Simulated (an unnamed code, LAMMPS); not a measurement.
# Aqueous Cd2+ and Cl-, 2.5 mol of salt per kg of water at 300 K (141 atoms): cost and accuracy of settings, part 3 of 4

Aim: see how far forces, energy, pressure and gap of aqueous Cd2+ and Cl-, 2.5 mol of salt per kg of water at 300 K (141 atoms) move when the settings change, and what each change costs. A setting counts as converged where the r.m.s. difference of forces stays under 1 % of the r.m.s. force.

unnamed code; Kohn-Sham DFT, PBE+D3(BJ), PAW (set soft_2), plane waves.

The cell: 45 O, 90 H, 2 Cd and 4 Cl. The network of contacts between molecules at the start is that of the classical potential that made the cell. The density was typed from a rule of thumb and may lie off the real one at this temperature. Only the Γ point is sampled in the main run, in a cell whose shortest periodic width is 11 Å.

So far. Step 8 (Cutoff 300 eV): Forces differ from the reference by 18 meV/Å r.m.s., 2.9 % of their size, over a tolerance of 1 %; the energy by +166 meV/atom, the pressure by -0.14 GPa and the gap by -0.021 eV. The setting is coarser than the default on purpose. Step 9 (Functional RPBE+D3(BJ)): Forces differ from the reference by 66 meV/Å r.m.s., 11 % of their size; the pressure by +0.15 GPa and the gap by +0.21 eV.

## 10. Functional PBEsol+D3(BJ)

PBEsol restores the gradient expansion of exchange for slowly varying densities and usually gives shorter bonds in solids than PBE. Besides, the parameters of the dispersion term change with the functional.

This step: Kohn-Sham DFT, PBEsol+D3(BJ), PAW (set soft_2), plane waves (unnamed code).

input.yaml reads:

```yaml
crystal:
  lattice:
    - [11.23103, 0.0, 0.0]
    - [0.0, 11.23103, 0.0]
    - [0.0, 0.0, 11.23103]
  atoms:
    [... the 141 atom lines of step 3 ...]
kpoints:
  mp_grid: { grid: [1, 1, 1] }
hamiltonian:
  xc: pbesol
  dispersion: d3bj
scf:
  occupations: { method: fermi_dirac, width: 0.025 }
output:
  forces: true
  stress: true
  populations: true
  dos:
    method: { smearing: { sigma: 0.1 } }
    de: 0.1
    projected: { site_lists: { Cd: [Cd], Cl: [Cl], H: [H], O: [O] } }
  eigenvalues: true
```

Started as:

```
> dft run input.yaml --threads 8 --pin off --max-ram 15872MiB --backend cpu --events-out ev --progress --plain --runs-dir out
```

Numbers of over 12 decimals in the logs are rounded to 6 here.

Output:

```text
[...]
Crystal: 141 atoms, lattice volume = 1416.638 Å³
Basis set: ecut = 420 eV, 27633 PW (Γ), exchange–correlation on 160×160×160 points (8 copies of the dense FFT grid, shifted against one another)
Bands: 355, of which v1, the nominal top of the filled ones, is band 214 counted from 1 (213 counted from 0)
Symmetry: 1 space group operations
[...]
k-points: 1
[...]
SCF iter   1: F=—  HF=-47287.810442 eV  |F-HF|=—  |Δ(HF+E_count)|=         —  Δρ=6.21e-3  dr2=4.75e-1  ethr=1.77e-3  ⟨swp⟩=6.0  Hψ=1630  notcnv=0  defer=54
[...]
SCF iter   8: F=—  HF=-47287.630917 eV  |F-HF|=—  |Δ(HF+E_count)|=   3.60e-6  Δρ=6.80e-6  dr2=5.25e-7  ethr=5.09e-10  ⟨swp⟩=2.0  Hψ=434  notcnv=0  defer=134
SCF iter   9: F=-47287.630918 eV  HF=-47287.630918 eV  |F-HF|=2.31e-8  |Δ(HF+E_count)|=   3.23e-7  Δρ=2.12e-6  dr2=5.95e-8  ethr=2.34e-11  ⟨swp⟩=13.0  Hψ=2475  notcnv=0
SCF 1 converged in 9 iterations: F = -47287.630918 eV  dr2 = 5.95e-8
[...]
SCF converged after 9 iterations
Free energy (F): -47287.630918 eV
[...]
Internal energy: -47287.630918 eV  (E = F + TS)
E sigma→0 (E₀):  -47287.630918 eV
Fermi energy:    0.744717 eV
[...]
Σ components = -47287.630918   (vs F -47287.630918, Δ=0.00e0)
--- Forces (eV/Å), atoms counted from 1 ---
  atom   1  O      0.08168788     0.31974513    -0.10897939
  atom   2  H     -0.30307249    -0.84857748     0.75570130
  atom   3  H      0.22795767     0.43484925    -0.58982045
  atom   4  O      0.33226334     0.71184622     0.39030803
[...]
atom 141  Cl    -0.92510590     0.38233301     0.12166556
  max |Σ_I F_I| component: 4.00e-5 eV/Å
--- Stress (GPa, compression-positive) ---
       -1.289499       0.535167       0.320178
        0.535167      -1.127619      -0.138084
        0.320178      -0.138084      -1.036418
  P = ⅓ Tr σ = -1.1512 GPa (-11.512 kbar)
--- Band table (eV) ---
[...]
--- Löwdin populations: 141 sites ---
  site symbol       q [e]
     0      O      6.6629
     1      H      0.6087
     2      H      0.6074
[...]
140     Cl      7.5665
  spilling = 0.009684 (of n_electrons = 428.000000)
```

Wall time 7.3 s (8 threads of Intel Xeon Platinum 8375C at 2.90GHz (Ice Lake), shared host); peak memory 1.9 GiB; 50 s of CPU time.

Forces differ from the reference by 118 meV/Å r.m.s., 19 % of their size; the pressure by -0.64 GPa and the gap by -0.056 eV.

## 11. Cutoff 500 eV

A higher cutoff tests whether the basis of the reference is converged. It goes from 420 to 500 eV.

This step: Kohn-Sham DFT, PBE+D3(BJ), PAW (set soft_2), plane waves (unnamed code).

input.yaml, the sections that differ from step 10:

```yaml
hamiltonian:
  xc: pbe
  dispersion: d3bj
output:
  forces: true
  stress: true
  populations: true
  dos:
    method: { smearing: { sigma: 0.15 } }
    de: 0.1
    projected: { site_lists: { Cd: [Cd], Cl: [Cl], H: [H], O: [O] } }
  eigenvalues: true
basis:
  ecutwfc: "500 eV"
# crystal, kpoints, scf: as in step 10
```

Output:

```text
[...]
Crystal: 141 atoms, lattice volume = 1416.638 Å³
Basis set: ecut = 500 eV, 36041 PW (Γ), exchange–correlation on 180×180×180 points (8 copies of the dense FFT grid, shifted against one another)
Bands: 355, of which v1, the nominal top of the filled ones, is band 214 counted from 1 (213 counted from 0)
Symmetry: 1 space group operations
[...]
k-points: 1
[...]
SCF iter   1: F=—  HF=-47819.652744 eV  |F-HF|=—  |Δ(HF+E_count)|=         —  Δρ=3.17e-3  dr2=1.83e-1  ethr=1.77e-3  ⟨swp⟩=6.0  Hψ=1630  notcnv=0  defer=55
[...]
SCF iter   8: F=—  HF=-47819.546809 eV  |F-HF|=—  |Δ(HF+E_count)|=   5.28e-7  Δρ=3.56e-6  dr2=1.54e-7  ethr=2.71e-10  ⟨swp⟩=2.0  Hψ=434  notcnv=0  defer=134
SCF iter   9: F=-47819.546809 eV  HF=-47819.546809 eV  |F-HF|=4.11e-9  |Δ(HF+E_count)|=   5.03e-8  Δρ=1.40e-6  dr2=2.29e-8  ethr=2.34e-11  ⟨swp⟩=13.0  Hψ=2395  notcnv=0
SCF 1 converged in 9 iterations: F = -47819.546809 eV  dr2 = 2.29e-8
[...]
SCF converged after 9 iterations
Free energy (F): -47819.546809 eV
[...]
Internal energy: -47819.546809 eV  (E = F + TS)
E sigma→0 (E₀):  -47819.546809 eV
Fermi energy:    0.798644 eV
[...]
Σ components = -47819.546809   (vs F -47819.546809, Δ=0.00e0)
--- Forces (eV/Å), atoms counted from 1 ---
  atom   1  O     -0.07200890     0.47948338    -0.13978014
  atom   2  H     -0.33618706    -0.96095398     0.88392349
  atom   3  H      0.40463420     0.43937801    -0.69610184
  atom   4  O      0.46364663     0.63227403     0.23714513
[...]
atom 141  Cl    -1.02380803     0.43483123     0.14527711
  max |Σ_I F_I| component: 1.32e-5 eV/Å
--- Stress (GPa, compression-positive) ---
       -0.708724       0.588180       0.350951
        0.588180      -0.490009      -0.130368
        0.350951      -0.130368      -0.443688
  P = ⅓ Tr σ = -0.5475 GPa (-5.475 kbar)
--- Band table (eV) ---
[...]
--- Löwdin populations: 141 sites ---
  site symbol       q [e]
     0      O      6.6609
     1      H      0.6094
     2      H      0.6078
[...]
140     Cl      7.5764
  spilling = 0.009774 (of n_electrons = 428.000000)
```

It took 8.9 s on 8 threads; peak memory 2.4 GiB; 61 s of CPU time.

Forces differ from the reference by 5.9 meV/Å r.m.s., 0.96 % of their size, within a tolerance of 1 %; the energy by -3.8 meV/atom and the pressure by -0.037 GPa.

## 12. A run with a doubtful setting

A doubtful change is made on purpose, to see how the program answers.

input.yaml, the sections that differ from step 11:

```yaml
scf:
  occupations: { method: fermi_dirac, width: 0.025 }
  convergence: { dr2_threshold: -1.0e-06 }
  max_iter: 100
output:
  forces: true
# crystal, kpoints, hamiltonian: as in step 11
# basis: removed
```

Output:

```text
Error: invalid value for `scf.convergence.dr2_threshold`: must be finite and > 0; got -0.000001 eV
```

Wall time 0.03 s (8 threads); peak memory 0.042 GiB.

The run ended with an error.

The program's message: “Error: invalid value for `scf.convergence.dr2_threshold`: must be finite and > 0; got -0.000001 eV”

The fault in the input: a threshold that can't be met (scf.convergence.dr2_threshold = -1e-06). The fix is to take out scf.convergence.dr2_threshold.

## 13. Another setting: basis.ecutwfc = "300 eV"

Changed here: basis.ecutwfc = "300 eV".

input.yaml, the sections that differ from step 12:

```yaml
scf:
  occupations: { method: fermi_dirac, width: 0.025 }
output:
  forces: true
  stress: true
  populations: true
  dos:
    method: { smearing: { sigma: 0.1 } }
    de: 0.1
    projected: { site_lists: { Cd: [Cd], Cl: [Cl], H: [H], O: [O] } }
  eigenvalues: true
basis:
  ecutwfc: "300 eV"
# crystal, kpoints, hamiltonian: as in step 12
```

Output:

```text
[...]
Crystal: 141 atoms, lattice volume = 1416.638 Å³
Basis set: ecut = 300 eV, 16831 PW (Γ), exchange–correlation on 128×128×128 points (8 copies of the dense FFT grid, shifted against one another)
Bands: 355, of which v1, the nominal top of the filled ones, is band 214 counted from 1 (213 counted from 0)
Symmetry: 1 space group operations
[...]
k-points: 1
[...]
SCF iter   1: F=—  HF=-47795.671038 eV  |F-HF|=—  |Δ(HF+E_count)|=         —  Δρ=1.51e-2  dr2=8.30e-1  ethr=1.77e-3  ⟨swp⟩=6.0  Hψ=1606  notcnv=0  defer=52
[...]
SCF iter  10: F=-47795.615833 eV  HF=-47795.615833 eV  |F-HF|=1.11e-9  |Δ(HF+E_count)|=   3.08e-8  Δρ=7.56e-7  dr2=8.34e-9  ethr=2.34e-11  ⟨swp⟩=4.0  Hψ=843  notcnv=0
SCF 1 converged in 10 iterations: F = -47795.615833 eV  dr2 = 8.34e-9
[...]
SCF converged after 10 iterations
Free energy (F): -47795.615833 eV
[...]
Internal energy: -47795.615833 eV  (E = F + TS)
E sigma→0 (E₀):  -47795.615833 eV
Fermi energy:    0.773794 eV
[...]
--- Forces (eV/Å), atoms counted from 1 ---
  atom   1  O     -0.07055589     0.48319805    -0.12352934
  atom   2  H     -0.33681555    -0.96287490     0.88745936
  atom   3  H      0.42189590     0.43877998    -0.70438738
  atom   4  O      0.45469510     0.57535164     0.22048915
  atom   5  H     -0.86433498    -0.51427524    -0.53807648
  atom   6  H      0.55006234     0.20508612     0.64414819
  atom   7  O     -0.97143829    -1.00678725     0.27748999
  atom   8  H     -0.71791161     0.47626541    -0.33141958
  atom   9  H      0.34275693    -0.40645956     0.06625250
  atom  10  O     -0.63343411     0.74758638     1.66092009
  atom  11  H      0.92353239    -0.83702263    -0.10221330
  atom  12  H     -0.37514736     0.32784465     0.07412189
  atom  13  O     -0.93115845    -2.57860902    -0.72720440
  atom  14  H     -0.11272396     0.46091280    -0.31392213
[...]
atom 140  Cl    -0.24489831     0.24238986    -0.30918490
  atom 141  Cl    -1.02352989     0.44097992     0.14028969
  max |Σ_I F_I| component: 3.05e-5 eV/Å
--- Stress (GPa, compression-positive) ---
       -0.828194       0.566917       0.302180
        0.566917      -0.593081      -0.114839
        0.302180      -0.114839      -0.541601
  P = ⅓ Tr σ = -0.6543 GPa (-6.543 kbar)
--- Band table (eV) ---
[...]
--- Löwdin populations: 141 sites ---
  site symbol       q [e]
     0      O      6.6744
     1      H      0.6049
     2      H      0.6030
[...]
140     Cl      7.5749
  spilling = 0.009364 (of n_electrons = 428.000000)
```

The job ended after 5.3 s (8 threads; peak memory 1.3 GiB; 35 s of CPU time).

Forces differ from the reference by 18 meV/Å r.m.s., 2.9 % of their size, over a tolerance of 1 %; the energy by +166 meV/atom, the pressure by -0.14 GPa and the gap by -0.021 eV.

## 14. What each setting buys

Differences are against the plane-wave reference (Kohn-Sham DFT, PBE+D3(BJ), PAW (set soft_2), plane waves), whose r.m.s. force component is 0.609 eV/Å. Energies are set beside the reference only for runs with its functional, potentials and electron count. The program adds a Pulay correction for the finite basis to its stress, so pressure follows the cutoff otherwise than in a code without one. Times are for 8 threads of Intel Xeon Platinum 8375C at 2.90GHz (Ice Lake), shared host. The reference's time includes ELF and grids, which some other runs skip.

| run | Δ force, r.m.s. (meV/Å) | share of r.m.s. force (%) | Δ energy (meV/atom) | Δ pressure (GPa) | Δ gap (eV) | cycles | time | host memory (GiB) |
| --- | --- | --- | --- | --- | --- | --- | --- | --- |
| reference | - | - | - | - | - | 9 | 10 s | 1.9 |
| functional revPBE+D3(BJ) | 57.2 | 9.39 | - | 0.294 | 0.246 | 9 | 7.9 s | 1.9 |
| support functions high | 12.2 | 2.00 | -5.80 | -0.0796 | 0.0011 | 18 | 3.5 min | 8.5 |
| rPW86 exchange with PBE correlation+rVV10 | 50.9 | 8.36 | - | 0.369 | -0.333 | 9 | 15 s | 2.4 |
| k-mesh 2×2×2 | 1.34 | 0.221 | -0.224 | -0.0054 | -0.004 | 9 | 62 s | 13 |
| cutoff 300 eV | 17.8 | 2.91 | 166 | -0.144 | -0.0213 | 10 | 5.6 s | 1.3 |
| functional RPBE+D3(BJ) | 66.0 | 10.8 | - | 0.151 | 0.207 | 9 | 7.5 s | 1.9 |
| functional PBEsol+D3(BJ) | 118 | 19.4 | - | -0.640 | -0.0561 | 9 | 7.3 s | 1.9 |
| cutoff 500 eV | 5.87 | 0.964 | -3.81 | -0.0368 | 0.0011 | 9 | 8.9 s | 2.4 |
| basis.ecutwfc = "300 eV" | 17.8 | 2.91 | 166 | -0.144 | -0.0213 | 10 | 5.3 s | 1.3 |

## 15. The reference in detail

With the settings judged, the reference run is read for its physics.

Neighbours are counted within 1.21 Å (H-O), 2.62 Å (O-Cd), 2.93 Å (Cl-Cd).

Length of the force by element and coordination:

| element | coordination | atoms | mean length of the force (eV/Å) | spread | least | most |
| --- | --- | --- | --- | --- | --- | --- |
| Cd | all | 2 | 1.33 | 0.369 | 0.962 | 1.70 |
| Cl | all | 4 | 0.870 | 0.422 | 0.458 | 1.43 |
| Cl | 0 | 2 | 0.463 | 0.0047 | 0.458 | 0.468 |
| Cl | 1 | 2 | 1.28 | 0.155 | 1.12 | 1.43 |
| H | all | 90 | 0.898 | 0.299 | 0.18 | 1.45 |
| O | all | 45 | 0.992 | 0.739 | 0.150 | 2.97 |
| O | 2 | 35 | 0.654 | 0.321 | 0.150 | 1.42 |
| O | 3 | 10 | 2.17 | 0.547 | 1.40 | 2.97 |

Löwdin charges by element and coordination (they lack the spilled electrons, 0.030 e an atom on average):

| element | coordination | atoms | mean charge (e) | spread | least | most |
| --- | --- | --- | --- | --- | --- | --- |
| Cd | all | 2 | 1.54 | 0.0048 | 1.54 | 1.55 |
| Cl | all | 4 | -0.525 | 0.0552 | -0.581 | -0.451 |
| Cl | 0 | 2 | -0.472 | 0.0217 | -0.494 | -0.451 |
| Cl | 1 | 2 | -0.578 | 0.0021 | -0.581 | -0.576 |
| H | all | 90 | 0.385 | 0.0125 | 0.348 | 0.421 |
| O | all | 45 | -0.700 | 0.0352 | -0.767 | -0.644 |
| O | 2 | 35 | -0.684 | 0.0219 | -0.738 | -0.644 |
| O | 3 | 10 | -0.754 | 0.0114 | -0.767 | -0.734 |

States in the cell by windows of 1 eV, zero at the Fermi level; the larger projections on atomic orbitals stand beside the total:

| from (eV) | to (eV) | total | O p | H s | Cl p | Cd d |
| --- | --- | --- | --- | --- | --- | --- |
| -10 | -9 | 44.3 | 29.8 | 12.8 | 0.3 | 0.5 |
| -9 | -8 | 48.4 | 31.5 | 12.2 | 0.2 | 3.6 |
| -8 | -7 | 7.0 | 3.5 | 0.8 | 0.1 | 2.3 |
| -7 | -6 | 30.8 | 16.2 | 2.3 | 0.6 | 9.3 |
| -6 | -5 | 36.3 | 28.0 | 2.7 | 1.1 | 0.8 |
| -5 | -4 | 32.1 | 24.5 | 1.1 | 3.5 | 0.6 |
| -4 | -3 | 62.8 | 53.0 | 0.6 | 7.4 | 0.7 |
| -3 | -2 | 47.2 | 36.6 | 0.3 | 8.0 | 1.6 |
| -2 | -1 | 3.5 | 1.6 | 0.0 | 1.3 | 0.5 |
| -1 | 1 | 0.0 | 0.0 | 0.0 | 0.0 | 0.0 |
| 1 | 2 | 1.0 | 0.0 | 0.6 | 0.0 | 0.0 |
| 2 | 3 | 1.0 | 0.0 | 0.7 | 0.0 | 0.0 |
| 3 | 4 | 11.4 | 1.0 | 6.6 | 0.1 | 0.0 |
| 4 | 5 | 15.4 | 1.3 | 8.1 | 0.2 | 0.0 |

Between -26 and -10 eV lie 100 more states.

The levels nearest the highest filled one (over half full), pooled over k-points and spins:

| level less the highest filled one (eV) | occupation |
| --- | --- |
| -0.359 | 2 |
| -0.246 | 2 |
| -0.206 | 2 |
| -0.134 | 2 |
| -0.041 | 2 |
| 0 | 2 |
| 3.94 | 0 |
| 5.34 | 0 |
| 5.46 | 0 |
| 5.51 | 0 |
| 5.69 | 0 |
| 5.80 | 0 |

Electrostatic potential energy in the ab plane at fractional z = 0.301, with atoms of H and O and Cd and Cl within 0.2 Å of it. With pseudopotentials it is smooth inside the atoms' cores, unlike the true potential.

Ten even steps from '0' (-37 eV) to '9' (6 eV), each cell a mean:
```
99888999876678999999999989999999
99999999988889999999999999999999
99999999999999999999999999999999
99999999999999999999999999999999
99999999999999999999999999999999
79999999999999999999999999999987
17999999999999988889999999999840
05999999999999865202899999999810
48999974368999985000699999999963
66789720006999998513899999999998
33358710005999999824899999999985
21247863258999999988999999999963
32358998899999999999899988866874
55679999999999999983138831300487
88889999999999999860006876511699
98535999999999999984258999987899
98525999999999999999999999999999
98404899999963799999999999999999
99757999999841699999999999999999
99999999999987899999999999999888
99988999999999999999999999999757
98522589999999999999999999999878
98300279987889999999999888999999
98522589876678999999999888999999
```
Columns run along a (11.2 Å; values clipped at the 3rd and 97th percentile), rows up along b (11.2 Å). Atoms in or near the plane, at fractional coordinates: H at (0.78, 0.42), O at (0.63, 0.39), O at (0.57, 0.65), H at (0.10, 0.26), H at (0.41, 0.23), O at (0.98, 0.68), Cd at (0.03, 0.51), Cl at (0.25, 0.57).

Valence density in the ab plane at fractional z = 0.301, with atoms of H and O and Cd and Cl within 0.2 Å of it. It is the smooth field of the valence electrons, not physical close to the nuclei.

Values in e/Å³, 13 rows by 16 columns, each cell a mean:
```
 0  0  0  0  0  1  0  0  0  0  0  0  0  0  0  0
 0  0  0  0  0  0  0  0  0  0  0  0  0  0  0  0
 0  0  0  0  0  0  0  0  0  0  0  0  0  0  0  0
 2  0  0  0  0  0  0  0  1  1  0  0  0  0  0  3
 2  0  0  1  1  0  0  0  2  5  1  0  0  0  0  3
 4  2  1  1  1  1  0  0  1  1  0  0  0  0  0  1
13  5  0  1  1  0  0  0  0  0  0  0  0  0  1  2
 1  1  0  0  0  0  0  0  0  2  4  1  1  3  3  0
 0  2  1  0  0  0  0  0  0  1  2  0  0  0  1  0
 0  1  0  0  0  0  1  0  0  0  0  0  0  0  0  0
 0  0  0  0  0  0  1  0  0  0  0  0  0  0  0  0
 0  1  1  0  0  0  0  0  0  0  0  0  0  0  0  0
 0  1  1  0  0  1  0  0  0  0  0  0  0  0  0  0
```
Columns run along a (11.2 Å), rows up along b (11.2 Å). Atoms in or near the plane, at fractional coordinates: H at (0.78, 0.42), O at (0.63, 0.39), O at (0.57, 0.65), H at (0.10, 0.26), H at (0.41, 0.23), O at (0.98, 0.68), Cd at (0.03, 0.51), Cl at (0.25, 0.57).

Mean Löwdin charges: Cd +1.54, Cl -0.53, H +0.39, O -0.70 e (they miss 0.97 % of the electrons, so they add up to more than the cell's charge). The largest share in the top eV of filled states is O p (74 % of the projected weight), and in the lowest eV of empty states H s (68 % of the projected weight).

(Continued in part 4 of 4.)

[Logs are printed without paths, hosts, clocks, repeated set-up lines and the standing remarks that a program may print on its own settings, such as how far it seeks lower states.]

[Hosts, paths, dates, database ids (printed as entryN), source tags and the programs' standing remarks are cut or masked in the printed files.]
